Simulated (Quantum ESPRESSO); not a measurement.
## Carriers in MgI2 (invented, fluorite type)

Aim: where do the bands of MgI2 (invented, fluorite type) have their extrema, how heavy are electrons and holes, and what Seebeck coefficient follows?

Calculated with Quantum ESPRESSO 7.5; DFT PBE, scalar-relativistic, plane waves, GBRV ultrasoft pseudopotentials.

### Step 1. The starting structure

Symmetry: Fm-3m, No. 225, cubic system. Conventional cell: a = 7.013 Å, b = 7.013 Å, c = 7.013 Å, α = 90.00°, β = 90.00°, γ = 90.00°. Nearest to Mg lie 8 I at 3.04 Å. Nearest to I lie 4 Mg at 3.04 Å. Farther neighbours and most contacts between anions are not listed.

### Step 2. A first look on a coarse mesh

A cheap first run: it tells metal from semiconductor and sets the mesh and the occupations of what follows.

File probe.in:

```
&control
   calculation = 'scf'
   prefix = 'x'
   outdir = './tmp'
   pseudo_dir = './pseudo'
   tprnfor = .true.
   tstress = .true.
   verbosity = 'high'
/
&system
   ibrav = 0
   nat = 3
   ntyp = 2
   ecutwfc = 45.0
   ecutrho = 270.0
   occupations = 'smearing'
   smearing = 'gaussian'
   degauss = 0.01
/
&electrons
   conv_thr = 1.0d-07
   mixing_beta = 0.7
   electron_maxstep = 100
/
ATOMIC_SPECIES
 Mg     24.3050  Mg.upf
 I     126.9045  I.upf
CELL_PARAMETERS angstrom
     0.000000000    3.506590000    3.506590000
     3.506590000    0.000000000    3.506590000
     3.506590000    3.506590000    0.000000000
ATOMIC_POSITIONS crystal
 Mg     0.000000000   0.000000000   0.000000000
 I      0.250000000   0.250000000   0.250000000
 I      0.750000000   0.750000000   0.750000000
K_POINTS automatic
 4 4 4 0 0 0
```

Run with:

```bash
OMP_NUM_THREADS=1 mpirun -n 4 pw.x -nk 4 -in probe.in > probe.out
```

The log of the run:

```text
Program PWSCF v.7.5

     This program is part of the open-source Quantum ESPRESSO suite
     for quantum simulation of materials; please cite
         "P. Giannozzi et al., J. Phys.:Condens. Matter 21 395502 (2009);
         "P. Giannozzi et al., J. Phys.:Condens. Matter 29 465901 (2017);
         "P. Giannozzi et al., J. Chem. Phys. 152 154105 (2020);
     in publications or presentations arising from this work. More details at

     Message from routine setup:
     using ibrav=0 with symmetry is DISCOURAGED, use correct ibrav instead

     G-vector sticks info
     --------------------
     sticks:   dense  smooth     PW     G-vecs:    dense   smooth      PW
     Sum        1639    1075    313                43655    23589    3719

     Using Slab Decomposition

     bravais-lattice index     =            0
     lattice parameter (alat)  =       9.3713  a.u.
     unit-cell volume          =     581.9445 (a.u.)^3
     number of atoms/cell      =            3
     number of atomic types    =            2
     number of electrons       =        24.00
     number of Kohn-Sham states=           16
     kinetic-energy cutoff     =      45.0000  Ry
     charge density cutoff     =     270.0000  Ry
     scf convergence threshold =      1.0E-07
     mixing beta               =       0.7000
     number of iterations used =            8  plain     mixing
     Exchange-correlation= SLA  PW   PBE  PBE
                           (   1   4   3   4   0   0   0)

     celldm(1)=   9.371279  celldm(2)=   0.000000  celldm(3)=   0.000000
     celldm(4)=   0.000000  celldm(5)=   0.000000  celldm(6)=   0.000000

     crystal axes: (cart. coord. in units of alat)
               a(1) = (   0.000000   0.707107   0.707107 )
               a(2) = (   0.707107   0.000000   0.707107 )
               a(3) = (   0.707107   0.707107   0.000000 )

     reciprocal axes: (cart. coord. in units 2 pi/alat)
               b(1) = ( -0.707107  0.707107  0.707107 )
               b(2) = (  0.707107 -0.707107  0.707107 )
               b(3) = (  0.707107  0.707107 -0.707107 )

     PseudoPot. # 1 for Mg read from file:
     ./pseudo/Mg.upf
     Pseudo is Ultrasoft, Zval = 10.0
     Using radial grid of  821 points,  7 beta functions with:
                l(1) =   0
                l(2) =   0
                l(3) =   0
                l(4) =   1
                l(5) =   1
                l(6) =   2
                l(7) =   2
     Q(r) pseudized with  8 coefficients,  rinner =    1.200   1.200   1.200
                                                       1.200   1.200

     PseudoPot. # 2 for I  read from file:
     ./pseudo/I.upf
     Pseudo is Ultrasoft + core correction, Zval =  7.0
     Using radial grid of  893 points,  6 beta functions with:
                l(1) =   0
                l(2) =   0
                l(3) =   1
                l(4) =   1
                l(5) =   2
                l(6) =   2
     Q(r) pseudized with  8 coefficients,  rinner =    1.500   1.500   1.500
                                                       1.500   1.500

     atomic species   valence    mass     pseudopotential
     Mg               10.00    24.30500     Mg( 1.00)
     I                 7.00   126.90450     I ( 1.00)

     48 Sym. Ops., with inversion, found

                                    s                        frac. trans.

      isym =  1     identity

 cryst.   s( 1) = (     1          0          0      )
                  (     0          1          0      )
                  (     0          0          1      )

 cart.    s( 1) = (  1.0000000 -0.0000000  0.0000000 )
                  ( -0.0000000  1.0000000  0.0000000 )
                  ( -0.0000000  0.0000000  1.0000000 )

      isym =  2     180 deg rotation - cart. axis [0,0,1]

 cryst.   s( 2) = (     0          1         -1      )
                  (     1          0         -1      )
                  (     0          0         -1      )

 cart.    s( 2) = ( -1.0000000  0.0000000  0.0000000 )
                  (  0.0000000 -1.0000000  0.0000000 )
                  (  0.0000000 -0.0000000  1.0000000 )

      isym =  3     180 deg rotation - cart. axis [0,1,0]

 cryst.   s( 3) = (     0         -1          1      )
                  (     0         -1          0      )
                  (     1         -1          0      )

 cart.    s( 3) = ( -1.0000000 -0.0000000 -0.0000000 )
                  (  0.0000000  1.0000000 -0.0000000 )
                  (  0.0000000  0.0000000 -1.0000000 )

      isym =  4     180 deg rotation - cart. axis [1,0,0]

 cryst.   s( 4) = (    -1          0          0      )
                  (    -1          0          1      )
                  (    -1          1          0      )

 cart.    s( 4) = (  1.0000000  0.0000000 -0.0000000 )
                  ( -0.0000000 -1.0000000 -0.0000000 )
                  ( -0.0000000 -0.0000000 -1.0000000 )

      isym =  5     180 deg rotation - cart. axis [1,1,0]

 cryst.   s( 5) = (    -1          0          1      )
[...]
cart.    s( 5) = ( -0.0000000  1.0000000 -0.0000000 )
[...]
isym =  6     180 deg rotation - cart. axis [1,-1,0]

 cryst.   s( 6) = (     0         -1          0      )
[...]
cart.    s( 6) = (  0.0000000 -1.0000000 -0.0000000 )
[...]
isym =  7      90 deg rotation - cart. axis [0,0,-1]

 cryst.   s( 7) = (     0          1          0      )
[...]
cart.    s( 7) = (  0.0000000  1.0000000  0.0000000 )
[...]
isym =  8      90 deg rotation - cart. axis [0,0,1]

 cryst.   s( 8) = (     1          0         -1      )
[...]
cart.    s( 8) = ( -0.0000000 -1.0000000  0.0000000 )
[...]
isym =  9     180 deg rotation - cart. axis [1,0,1]

 cryst.   s( 9) = (    -1          1          0      )
[...]
cart.    s( 9) = (  0.0000000  0.0000000  1.0000000 )
[...]
isym = 10     180 deg rotation - cart. axis [-1,0,1]

 cryst.   s(10) = (     0          0         -1      )
[...]
cart.    s(10) = ( -0.0000000  0.0000000 -1.0000000 )
[...]
isym = 11      90 deg rotation - cart. axis [0,1,0]

 cryst.   s(11) = (     0          0          1      )
[...]
cart.    s(11) = ( -0.0000000 -0.0000000  1.0000000 )
[...]
isym = 12      90 deg rotation - cart. axis [0,-1,0]

 cryst.   s(12) = (     1         -1          0      )
[...]
------------------
     ethr =  1.22E-09,  avg # of iterations =  2.4

     End of self-consistent calculation

          k = 0.0000 0.0000 0.0000 (  2975 PWs)   bands (ev):

   -70.4601 -37.2196 -37.2196 -37.2196  -7.5414  -4.9549   2.7258   2.7258
     2.7258   5.2215   5.2215   5.2215   7.8949   9.1952   9.1952   9.1952

     occupation numbers
     1.0000   1.0000   1.0000   1.0000   1.0000   1.0000   1.0000   1.0000
     1.0000   1.0000   1.0000   1.0000   0.0000   0.0000   0.0000   0.0000

          k = 0.1768 0.1768-0.1768 (  2953 PWs)   bands (ev):

   -70.4600 -37.2197 -37.2196 -37.2196  -7.2093  -5.3893   2.6433   2.8651
     2.8651   4.0510   4.4977   4.4977   9.0215   9.9892   9.9892  10.6715

     occupation numbers
     1.0000   1.0000   1.0000   1.0000   1.0000   1.0000   1.0000   1.0000
     1.0000   1.0000   1.0000   1.0000   0.0000   0.0000   0.0000   0.0000

          k =-0.3536-0.3536 0.3536 (  2938 PWs)   bands (ev):

   -70.4600 -37.2198 -37.2196 -37.2196  -6.3644  -6.3339   2.5109   3.3056
     3.3056   3.4149   3.5872   3.5872   9.9826  11.8194  11.8194  12.5489

     occupation numbers
     1.0000   1.0000   1.0000   1.0000   1.0000   1.0000   1.0000   1.0000
     1.0000   1.0000   1.0000   1.0000   0.0000   0.0000   0.0000   0.0000

          k = 0.3536 0.0000 0.0000 (  2906 PWs)   bands (ev):

   -70.4600 -37.2197 -37.2196 -37.2196  -7.1331  -5.4058   2.1384   2.1384
     2.2471   4.4478   5.6394   5.6394   7.7825   9.9096  11.0398  11.0398

     occupation numbers
     1.0000   1.0000   1.0000   1.0000   1.0000   1.0000   1.0000   1.0000
     1.0000   1.0000   1.0000   1.0000   0.0000   0.0000   0.0000   0.0000

          k =-0.1768-0.5303 0.5303 (  2975 PWs)   bands (ev):

[...]
occupation numbers
[...]
k = 0.0000-0.3536 0.3536 (  2968 PWs)   bands (ev):

[...]
occupation numbers
[...]
k =-0.7071 0.0000 0.0000 (  2954 PWs)   bands (ev):

   -70.4600 -37.2198 -37.2197 -37.2197  -6.6166  -5.7735   0.3869   1.6935
     1.6935   6.0942   6.0942   6.8541   7.2035  11.2073  13.1561  13.5045

     occupation numbers
     1.0000   1.0000   1.0000   1.0000   1.0000   1.0000   1.0000   1.0000
     1.0000   1.0000   1.0000   0.9653   0.0347   0.0000   0.0000   0.0000

          k =-0.7071 0.3536 0.0000 (  2996 PWs)   bands (ev):

   -70.4601 -37.2197 -37.2197 -37.2197  -6.2397  -6.2397   0.6612   1.2416
     3.4688   3.4688   6.3412   6.5508   8.6127  10.1361  12.5017  12.5017

     occupation numbers
     1.0000   1.0000   1.0000   1.0000   1.0000   1.0000   1.0000   1.0000
     1.0000   1.0000   1.0000   1.0000   0.0000   0.0000   0.0000   0.0000

     the Fermi energy is     7.0288 ev

!    total energy              =    -256.72509770 Ry
     estimated scf accuracy    <          7.0E-09 Ry
     smearing contrib. (-TS)   =      -0.00010178 Ry
     internal energy E=F+TS    =    -256.72499592 Ry

     The total energy is F=E-TS. E is the sum of the following terms:
     one-electron contribution =    -109.57136637 Ry
     hartree contribution      =      60.33419702 Ry
     xc contribution           =    -113.98902855 Ry
     ewald contribution        =     -93.49879803 Ry

     convergence has been achieved in   6 iterations

     Forces acting on atoms (cartesian axes, Ry/au):

     atom    1 type  1   force =     0.00000000   -0.00000000    0.00000000
     atom    2 type  2   force =     0.00000000    0.00000000    0.00000000
     atom    3 type  2   force =     0.00000000    0.00000000    0.00000000
     The non-local contrib.  to forces
     atom    1 type  1   force =    -0.00000000   -0.00000000    0.00000000
     atom    2 type  2   force =    -0.00000000   -0.00000000    0.00000000
     atom    3 type  2   force =     0.00000000    0.00000000   -0.00000000
     The ionic contribution  to forces
     atom    1 type  1   force =     0.00000000    0.00000000    0.00000000
     atom    2 type  2   force =     0.00000000   -0.00000000    0.00000000
     atom    3 type  2   force =    -0.00000000    0.00000000    0.00000000
     The local contribution  to forces
     atom    1 type  1   force =     0.00000000    0.00000000    0.00000000
     atom    2 type  2   force =    -0.00000000   -0.00000000   -0.00000000
     atom    3 type  2   force =    -0.00000000   -0.00000000   -0.00000000
     The core correction contribution to forces
     atom    1 type  1   force =     0.00000000    0.00000000    0.00000000
     atom    2 type  2   force =    -0.00000000    0.00000000   -0.00000000
     atom    3 type  2   force =     0.00000000   -0.00000000   -0.00000000
     The Hubbard contrib.    to forces
     atom    1 type  1   force =     0.00000000    0.00000000    0.00000000
     atom    2 type  2   force =     0.00000000    0.00000000    0.00000000
     atom    3 type  2   force =     0.00000000    0.00000000    0.00000000
     The SCF correction term to forces
     atom    1 type  1   force =    -0.00000000    0.00000000   -0.00000000
     atom    2 type  2   force =     0.00000000   -0.00000000   -0.00000000
     atom    3 type  2   force =    -0.00000000    0.00000000    0.00000000

     Total force =     0.000000     Total SCF correction =     0.000000

     Computing stress (Cartesian axis) and pressure

          total   stress  (Ry/bohr**3)                   (kbar)     P=       99.47
   0.00067615  -0.00000000   0.00000000           99.47       -0.00        0.00
   0.00000000   0.00067615   0.00000000            0.00       99.47        0.00
   0.00000000   0.00000000   0.00067615            0.00        0.00       99.47

     kinetic stress (kbar)   4931.42      0.00      0.00
                                0.00   4931.42      0.00
                                0.00      0.00   4931.42

     local   stress (kbar)  -4628.78     -0.00     -0.00
                               -0.00  -4628.78     -0.00
                               -0.00     -0.00  -4628.78

     nonloc. stress (kbar)   5287.44      0.00      0.00
                               -0.00   5287.44      0.00
                                0.00      0.00   5287.44

     hartree stress (kbar)   5083.80     -0.00      0.00
                               -0.00   5083.80      0.00
                                0.00      0.00   5083.80

     exc-cor stress (kbar)  19228.63     -0.00      0.00
                               -0.00  19228.63     -0.00
                                0.00     -0.00  19228.63

     corecor stress (kbar) -21924.77      0.00     -0.00
                                0.00 -21924.77      0.00
                               -0.00      0.00 -21924.77

     ewald   stress (kbar)  -7878.27      0.00     -0.00
                                0.00  -7878.27      0.00
                               -0.00      0.00  -7878.27

     hubbard stress (kbar)      0.00      0.00      0.00
                                0.00      0.00      0.00
                                0.00      0.00      0.00

     DFT-D   stress (kbar)      0.00      0.00      0.00
[...]
XDM     stress (kbar)      0.00      0.00      0.00
[...]
dft-nl  stress (kbar)      0.00      0.00      0.00
                                0.00      0.00      0.00
                                0.00      0.00      0.00

     TS-vdW  stress (kbar)      0.00      0.00      0.00
                                0.00      0.00      0.00
                                0.00      0.00      0.00

     MDB     stress (kbar)      0.00      0.00      0.00
                                0.00      0.00      0.00
                                0.00      0.00      0.00

     3D-RISM stress (kbar)      0.00      0.00      0.00
                                0.00      0.00      0.00
                                0.00      0.00      0.00

     Writing all to output data dir ./tmp/x.save/ :
     XML data file, charge density, pseudopotentials, collected wavefunctions

   JOB DONE.
```

The job ended after 4.5 s (4 MPI ranks of Arm Neoverse V1, shared host; peak memory 0.1 GiB).

A gap read on the k-mesh alone can miss the band edges.

Numbers from this step:

```
free energy                  : -3492.9229 eV
energy per atom              : -1164.3074 eV
volume per atom              : 28.75 Å³
pressure                     : 9.947 GPa
gap on the ground-state mesh : 0.3494 eV
```

The cell starts compressed (9.9 GPa), and the mesh shows a gap of 0.35 eV.

(Continued in part 2 of 5.)

[Launcher and loader lines and one remark on files are left out of these logs.]

[Logs are printed without paths, hosts, clocks, repeated set-up lines and the standing remarks that a program may print on its own settings, such as how far it seeks lower states.]

[Hosts, paths, dates, database ids (printed as entryN), source tags and the programs' standing remarks are cut or masked in the printed files.]
